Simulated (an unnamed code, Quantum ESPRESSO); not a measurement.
# Charging W(110), 5 layers, part 3 of 6

Aim: potential against charge for W(110), 5 layers facing a metal electrode, and the capacitance that follows.

Quantum ESPRESSO 7.5; plane-wave DFT, PBE, GBRV ultrasoft pseudopotentials; geometry by the unnamed code with PAW datasets.

So far. Step 3 (Ground state: charge -0.0212 e): Gauss's law asks for a slope of 180.95 q/A = -0.543 eV/Å in the gap; the run gives -0.540. Step 4 (Self-consistent run: charge -0.0106 e): The electrode's potential over the Fermi level goes from 2.162 to 3.487 eV, the far face's from 4.901 to 4.903 eV.

**5. Self-consistent run**

Input file q2.in:

```
&control
  prefix = 'q2'
  outdir = './out'
  pseudo_dir = './pseudo'
  calculation = 'scf'
  tprnfor = .true.
/
&system
  ibrav = 0
  nat = 5
  ntyp = 1
  ecutwfc = 40
  ecutrho = 200
  occupations = 'smearing'
  smearing = 'mv'
  degauss = 0.02
  assume_isolated = 'esm'
  esm_bc = 'bc3'
  tot_charge = 0.0
/
&electrons
  conv_thr = 1e-08
  mixing_beta = 0.4
  electron_maxstep = 120
  mixing_mode = 'local-TF'
  startingpot = 'file'
/
ATOMIC_SPECIES
  W   183.8400  w_pbe_v1.2.uspp.F.UPF
CELL_PARAMETERS angstrom
  2.23445742850000 -1.58000000000000 0.00000000000000
  2.23445742850000 1.58000000000000 0.00000000000000
  0.00000000000000 0.00000000000000 23.93782971420000
ATOMIC_POSITIONS crystal
  W   0.000000000000 0.000000000000 -0.165711356364
  W   0.500000000000 0.500000000000 -0.072367162064
  W   0.000000000000 0.000000000000 0.020977032236
  W   0.500000000000 0.500000000000 0.115999558582
  W   0.000000000000 0.000000000000 0.207486237877
K_POINTS automatic
  10 10 1 0 0 0
```

Command:

```bash
> cp -r out/q1.save out/q2.save
> OMP_NUM_THREADS=1 mpirun -n 4 pw.x -nk 4 -in q2.in > q2.out
```

What it wrote:

```text
[banner, memory and clock lines left out]
Program PWSCF v.7.5 starts
[...]
Message from routine setup:
[...]
number of electrons       =        70.00
     number of Kohn-Sham states=           42
     kinetic-energy cutoff     =      40.0000  Ry
     charge density cutoff     =     200.0000  Ry
[...]
number of k points=    31  Marzari-Vanderbilt smearing, width (Ry)=  0.0200
[...]
Dense  grid:    54489 G-vectors     FFT dimensions: (  24,  24, 216)
[...]
The initial density is read from file :
[...]
negative rho (up, down):  3.330E-01 0.000E+00
     Starting wfcs are   65 randomized atomic wfcs
[...]
negative rho (up, down):  3.334E-01 0.000E+00
[...]
estimated scf accuracy    <       3.65361352 Ry
[...]
negative rho (up, down):  3.335E-01 0.000E+00
[...]
estimated scf accuracy    <       0.17488487 Ry
[...]
negative rho (up, down):  3.334E-01 0.000E+00
[...]
estimated scf accuracy    <       0.03000760 Ry
[...]
negative rho (up, down):  3.328E-01 0.000E+00
[...]
estimated scf accuracy    <       0.02460232 Ry
[...]
negative rho (up, down):  3.327E-01 0.000E+00
[...]
estimated scf accuracy    <       0.00139657 Ry
[...]
negative rho (up, down):  3.326E-01 0.000E+00
[...]
estimated scf accuracy    <       0.02654741 Ry
[...]
negative rho (up, down):  3.324E-01 0.000E+00
[...]
estimated scf accuracy    <       0.00610377 Ry
[...]
negative rho (up, down):  3.323E-01 0.000E+00
[...]
estimated scf accuracy    <       0.00087812 Ry
[...]
negative rho (up, down):  3.325E-01 0.000E+00
[...]
estimated scf accuracy    <       0.00012998 Ry
[...]
negative rho (up, down):  3.327E-01 0.000E+00
[...]
estimated scf accuracy    <       0.00549694 Ry
[...]
negative rho (up, down):  3.328E-01 0.000E+00
[...]
estimated scf accuracy    <       0.00036464 Ry
[...]
negative rho (up, down):  3.328E-01 0.000E+00
[...]
estimated scf accuracy    <       0.00047400 Ry
[...]
negative rho (up, down):  3.329E-01 0.000E+00
[...]
estimated scf accuracy    <       0.00006745 Ry
[...]
negative rho (up, down):  3.330E-01 0.000E+00
[...]
estimated scf accuracy    <       0.00005166 Ry
[...]
negative rho (up, down):  3.331E-01 0.000E+00
[...]
estimated scf accuracy    <       0.00002163 Ry
[...]
negative rho (up, down):  3.331E-01 0.000E+00
[...]
estimated scf accuracy    <       0.00000087 Ry
[...]
negative rho (up, down):  3.331E-01 0.000E+00
[...]
estimated scf accuracy    <       0.00000215 Ry
[...]
negative rho (up, down):  3.331E-01 0.000E+00
[...]
estimated scf accuracy    <       0.00000172 Ry
[...]
negative rho (up, down):  3.331E-01 0.000E+00
[...]
estimated scf accuracy    <       0.00000188 Ry
[...]
negative rho (up, down):  3.331E-01 0.000E+00
[...]
estimated scf accuracy    <       0.00000908 Ry
[...]
negative rho (up, down):  3.331E-01 0.000E+00
[...]
estimated scf accuracy    <       0.00001142 Ry
[...]
negative rho (up, down):  3.331E-01 0.000E+00
[...]
estimated scf accuracy    <       0.00001240 Ry
[...]
negative rho (up, down):  3.331E-01 0.000E+00
[...]
estimated scf accuracy    <       0.00001658 Ry
[...]
negative rho (up, down):  3.331E-01 0.000E+00
[...]
estimated scf accuracy    <       0.00000266 Ry
[...]
negative rho (up, down):  3.331E-01 0.000E+00
[...]
estimated scf accuracy    <       0.00001820 Ry
[...]
negative rho (up, down):  3.331E-01 0.000E+00
[...]
estimated scf accuracy    <       0.00000048 Ry
[...]
negative rho (up, down):  3.331E-01 0.000E+00
[...]
estimated scf accuracy    <       0.00000004 Ry
[...]
negative rho (up, down):  3.331E-01 0.000E+00
[...]
estimated scf accuracy    <       0.00000009 Ry
[...]
negative rho (up, down):  3.331E-01 0.000E+00
[...]
estimated scf accuracy    <       0.00000003 Ry
[...]
negative rho (up, down):  3.331E-01 0.000E+00
[...]
the Fermi energy is    -4.8366 ev
!    total energy              =    -795.47001159 Ry
     estimated scf accuracy    <          2.7E-09 Ry
     smearing contrib. (-TS)   =      -0.00185246 Ry
     internal energy E=F+TS    =    -795.46815913 Ry
[...]
one-electron contribution =  -88830.93951349 Ry
     hartree contribution      =   44387.25714722 Ry
     xc contribution           =    -206.00467900 Ry
     ewald contribution        =   43854.21888613 Ry
     convergence has been achieved in  30 iterations
     negative rho (up, down):  3.331E-01 0.000E+00
[...]
Total force =     0.032353     Total SCF correction =     0.000220
[...]
```

Read from the output:

| Property | Result |
| --- | --- |
| Fermi energy | -4.837 eV |
| vacuum line at the lower end of the cell, over the Fermi level | 4.897 eV |
| slope of the potential above | 6.47e-5 eV/Å |
| vacuum line at the upper end of the cell, over the Fermi level | 4.837 eV |

The run needed 30 iterations to bring the estimated error under 1e-08 Ry.

The electrode's potential over the Fermi level goes from 3.487 to 4.837 eV, the far face's from 4.903 to 4.897 eV.

**6. Self-consistent run: charge 0.0106 e**

q3.in, as its differences from the input of step 5:

```diff
@@ -1,3 +1,3 @@
 &control
-  prefix = 'q2'
+  prefix = 'q3'
   outdir = './out'
@@ -18,3 +18,3 @@
   esm_bc = 'bc3'
-  tot_charge = 0.0
+  tot_charge = 0.0106
 /
```

Command:

```bash
> cp -r out/q2.save out/q3.save
> OMP_NUM_THREADS=1 mpirun -n 4 pw.x -nk 4 -in q3.in > q3.out
```

What it wrote:

```text
[banner, memory and clock lines left out]
Program PWSCF v.7.5 starts
[...]
Message from routine setup:
[...]
number of electrons       =        69.99
     number of Kohn-Sham states=           42
     kinetic-energy cutoff     =      40.0000  Ry
     charge density cutoff     =     200.0000  Ry
[...]
number of k points=    31  Marzari-Vanderbilt smearing, width (Ry)=  0.0200
[...]
Dense  grid:    54489 G-vectors     FFT dimensions: (  24,  24, 216)
[...]
The initial density is read from file :
[...]
negative rho (up, down):  3.331E-01 0.000E+00
     Starting wfcs are   65 randomized atomic wfcs
[...]
negative rho (up, down):  3.335E-01 0.000E+00
[...]
estimated scf accuracy    <       3.64112615 Ry
[...]
negative rho (up, down):  3.335E-01 0.000E+00
[...]
estimated scf accuracy    <       0.18168079 Ry
[...]
negative rho (up, down):  3.335E-01 0.000E+00
[...]
estimated scf accuracy    <       0.03370886 Ry
[...]
negative rho (up, down):  3.329E-01 0.000E+00
[...]
estimated scf accuracy    <       0.02431519 Ry
[...]
negative rho (up, down):  3.328E-01 0.000E+00
[...]
estimated scf accuracy    <       0.00120023 Ry
[...]
negative rho (up, down):  3.326E-01 0.000E+00
[...]
estimated scf accuracy    <       0.03035913 Ry
[...]
negative rho (up, down):  3.324E-01 0.000E+00
[...]
estimated scf accuracy    <       0.00695567 Ry
[...]
negative rho (up, down):  3.323E-01 0.000E+00
[...]
estimated scf accuracy    <       0.00087607 Ry
[...]
negative rho (up, down):  3.325E-01 0.000E+00
[...]
estimated scf accuracy    <       0.00024885 Ry
[...]
negative rho (up, down):  3.328E-01 0.000E+00
[...]
estimated scf accuracy    <       0.00354530 Ry
[...]
negative rho (up, down):  3.330E-01 0.000E+00
[...]
estimated scf accuracy    <       0.00037269 Ry
[...]
negative rho (up, down):  3.329E-01 0.000E+00
[...]
estimated scf accuracy    <       0.00059341 Ry
[...]
negative rho (up, down):  3.330E-01 0.000E+00
[...]
estimated scf accuracy    <       0.00001146 Ry
[...]
negative rho (up, down):  3.330E-01 0.000E+00
[...]
estimated scf accuracy    <       0.00013029 Ry
[...]
negative rho (up, down):  3.331E-01 0.000E+00
[...]
estimated scf accuracy    <       0.00001257 Ry
[...]
negative rho (up, down):  3.331E-01 0.000E+00
[...]
estimated scf accuracy    <       0.00003098 Ry
[...]
negative rho (up, down):  3.331E-01 0.000E+00
[...]
estimated scf accuracy    <       0.00002360 Ry
[...]
negative rho (up, down):  3.331E-01 0.000E+00
[...]
estimated scf accuracy    <       0.00000940 Ry
[...]
negative rho (up, down):  3.331E-01 0.000E+00
[...]
estimated scf accuracy    <       0.00000045 Ry
[...]
negative rho (up, down):  3.331E-01 0.000E+00
[...]
estimated scf accuracy    <       0.00000130 Ry
[...]
negative rho (up, down):  3.331E-01 0.000E+00
[...]
estimated scf accuracy    <       0.00000148 Ry
[...]
negative rho (up, down):  3.331E-01 0.000E+00
[...]
estimated scf accuracy    <       0.00000115 Ry
[...]
negative rho (up, down):  3.331E-01 0.000E+00
[...]
estimated scf accuracy    <       0.00000126 Ry
[...]
negative rho (up, down):  3.331E-01 0.000E+00
[...]
estimated scf accuracy    <       0.00000121 Ry
[...]
negative rho (up, down):  3.331E-01 0.000E+00
[...]
estimated scf accuracy    <       0.00000125 Ry
[...]
negative rho (up, down):  3.331E-01 0.000E+00
[...]
estimated scf accuracy    <       0.00000145 Ry
[...]
negative rho (up, down):  3.331E-01 0.000E+00
[...]
estimated scf accuracy    <       0.00000088 Ry
[...]
negative rho (up, down):  3.331E-01 0.000E+00
[...]
estimated scf accuracy    <       0.00000043 Ry
[...]
negative rho (up, down):  3.331E-01 0.000E+00
[...]
estimated scf accuracy    <       0.00000006 Ry
[...]
negative rho (up, down):  3.331E-01 0.000E+00
[...]
estimated scf accuracy    <       0.00000015 Ry
[...]
negative rho (up, down):  3.331E-01 0.000E+00
[...]
estimated scf accuracy    <       0.00000008 Ry
[...]
negative rho (up, down):  3.331E-01 0.000E+00
[...]
estimated scf accuracy    <       0.00000018 Ry
[...]
negative rho (up, down):  3.331E-01 0.000E+00
[...]
estimated scf accuracy    <       0.00000005 Ry
[...]
negative rho (up, down):  3.331E-01 0.000E+00
[...]
estimated scf accuracy    <       0.00000001 Ry
[...]
negative rho (up, down):  3.331E-01 0.000E+00
[...]
the Fermi energy is    -6.2048 ev
!    total energy              =    -795.46569461 Ry
     estimated scf accuracy    <          6.1E-09 Ry
     smearing contrib. (-TS)   =      -0.00185054 Ry
     internal energy E=F+TS    =    -795.46384407 Ry
[...]
one-electron contribution =  -88823.89317204 Ry
     hartree contribution      =   44380.21142425 Ry
     xc contribution           =    -206.00098241 Ry
     ewald contribution        =   43854.21888613 Ry
     convergence has been achieved in  35 iterations
     negative rho (up, down):  3.331E-01 0.000E+00
[...]
Total force =     0.032249     Total SCF correction =     0.000686
[...]
```

This step gave:

| Item | Value |
| --- | --- |
| Fermi energy | -6.205 eV |
| vacuum line at the lower end of the cell, over the Fermi level | 4.895 eV |
| slope of the potential above | 0.2701 eV/Å |
| vacuum line at the upper end of the cell, over the Fermi level | 6.204 eV |

The electrode's potential over the Fermi level goes from 4.837 to 6.204 eV, the far face's from 4.897 to 4.895 eV.

**7. Ground state: charge 0.0212 e**

q4.in, as its differences from the input of step 6:

```diff
@@ -1,3 +1,3 @@
 &control
-  prefix = 'q3'
+  prefix = 'q4'
   outdir = './out'
@@ -18,3 +18,3 @@
   esm_bc = 'bc3'
-  tot_charge = 0.0106
+  tot_charge = 0.0212
 /
```

Command:

```bash
> cp -r out/q3.save out/q4.save
> OMP_NUM_THREADS=1 mpirun -n 4 pw.x -nk 4 -in q4.in > q4.out
```

What it wrote:

```text
[banner, memory and clock lines left out]
Program PWSCF v.7.5 starts
[...]
Message from routine setup:
[...]
number of electrons       =        69.98
     number of Kohn-Sham states=           42
     kinetic-energy cutoff     =      40.0000  Ry
     charge density cutoff     =     200.0000  Ry
[...]
number of k points=    31  Marzari-Vanderbilt smearing, width (Ry)=  0.0200
[...]
Dense  grid:    54489 G-vectors     FFT dimensions: (  24,  24, 216)
[...]
The initial density is read from file :
[...]
negative rho (up, down):  3.331E-01 0.000E+00
     Starting wfcs are   65 randomized atomic wfcs
[...]
negative rho (up, down):  3.334E-01 0.000E+00
[...]
estimated scf accuracy    <       3.60998597 Ry
[...]
negative rho (up, down):  3.335E-01 0.000E+00
[...]
estimated scf accuracy    <       0.17855444 Ry
[...]
negative rho (up, down):  3.334E-01 0.000E+00
[...]
estimated scf accuracy    <       0.03313850 Ry
[...]
negative rho (up, down):  3.328E-01 0.000E+00
[...]
estimated scf accuracy    <       0.02582678 Ry
[...]
negative rho (up, down):  3.327E-01 0.000E+00
[...]
estimated scf accuracy    <       0.00126380 Ry
[...]
negative rho (up, down):  3.326E-01 0.000E+00
[...]
estimated scf accuracy    <       0.02314613 Ry
[...]
negative rho (up, down):  3.324E-01 0.000E+00
[...]
estimated scf accuracy    <       0.00501281 Ry
[...]
negative rho (up, down):  3.323E-01 0.000E+00
[...]
estimated scf accuracy    <       0.00089323 Ry
[...]
negative rho (up, down):  3.325E-01 0.000E+00
[...]
estimated scf accuracy    <       0.00022308 Ry
[...]
negative rho (up, down):  3.328E-01 0.000E+00
[...]
estimated scf accuracy    <       0.00391350 Ry
[...]
negative rho (up, down):  3.329E-01 0.000E+00
[...]
estimated scf accuracy    <       0.00046844 Ry
[...]
negative rho (up, down):  3.329E-01 0.000E+00
[...]
estimated scf accuracy    <       0.00051376 Ry
[...]
negative rho (up, down):  3.330E-01 0.000E+00
[...]
estimated scf accuracy    <       0.00002050 Ry
[...]
negative rho (up, down):  3.330E-01 0.000E+00
[...]
estimated scf accuracy    <       0.00016553 Ry
[...]
negative rho (up, down):  3.331E-01 0.000E+00
[...]
estimated scf accuracy    <       0.00001095 Ry
[...]
negative rho (up, down):  3.331E-01 0.000E+00
[...]
estimated scf accuracy    <       0.00001645 Ry
[...]
negative rho (up, down):  3.331E-01 0.000E+00
[...]
estimated scf accuracy    <       0.00002889 Ry
[...]
negative rho (up, down):  3.331E-01 0.000E+00
[...]
estimated scf accuracy    <       0.00001102 Ry
[...]
negative rho (up, down):  3.331E-01 0.000E+00
[...]
estimated scf accuracy    <       0.00000009 Ry
[...]
negative rho (up, down):  3.331E-01 0.000E+00
[...]
estimated scf accuracy    <       0.00000158 Ry
[...]
negative rho (up, down):  3.331E-01 0.000E+00
[...]
estimated scf accuracy    <       0.00000186 Ry
[...]
negative rho (up, down):  3.331E-01 0.000E+00
[...]
estimated scf accuracy    <       0.00000214 Ry
[...]
negative rho (up, down):  3.331E-01 0.000E+00
[...]
estimated scf accuracy    <       0.00000101 Ry
[...]
negative rho (up, down):  3.331E-01 0.000E+00
[...]
estimated scf accuracy    <       0.00000052 Ry
[...]
negative rho (up, down):  3.331E-01 0.000E+00
[...]
estimated scf accuracy    <       0.00000006 Ry
[...]
negative rho (up, down):  3.331E-01 0.000E+00
[...]
estimated scf accuracy    <       0.00000003 Ry
[...]
negative rho (up, down):  3.331E-01 0.000E+00
[...]
the Fermi energy is    -7.5877 ev
!    total energy              =    -795.46031582 Ry
     estimated scf accuracy    <          4.3E-09 Ry
     smearing contrib. (-TS)   =      -0.00184307 Ry
     internal energy E=F+TS    =    -795.45847276 Ry
[...]
one-electron contribution =  -88816.78687388 Ry
     hartree contribution      =   44373.10667791 Ry
     xc contribution           =    -205.99716292 Ry
     ewald contribution        =   43854.21888613 Ry
     convergence has been achieved in  27 iterations
     negative rho (up, down):  3.331E-01 0.000E+00
[...]
Total force =     0.032564     Total SCF correction =     0.000691
[...]
```

Numbers from this step:

* Fermi energy: -7.588 eV
* vacuum line at the lower end of the cell, over the Fermi level: 4.896 eV
* slope of the potential above: 0.5402 eV/Å
* vacuum line at the upper end of the cell, over the Fermi level: 7.586 eV

The electrode's potential over the Fermi level goes from 6.204 to 7.586 eV, the far face's from 4.895 to 4.896 eV.

[end of part 3 of 6]

[Logs are printed without paths, hosts, clocks, repeated set-up lines and the standing remarks that a program may print on its own settings, such as how far it seeks lower states.]

[Hosts, paths, dates, database ids (printed as entryN), source tags and the programs' standing remarks are cut or masked in the printed files.]

[Maps of the electrostatic potential energy from the unnamed code leave out the sawtooth potential of an applied field or a dipole correction, so their vacuum need not be flat; planar profiles and work functions include it.]
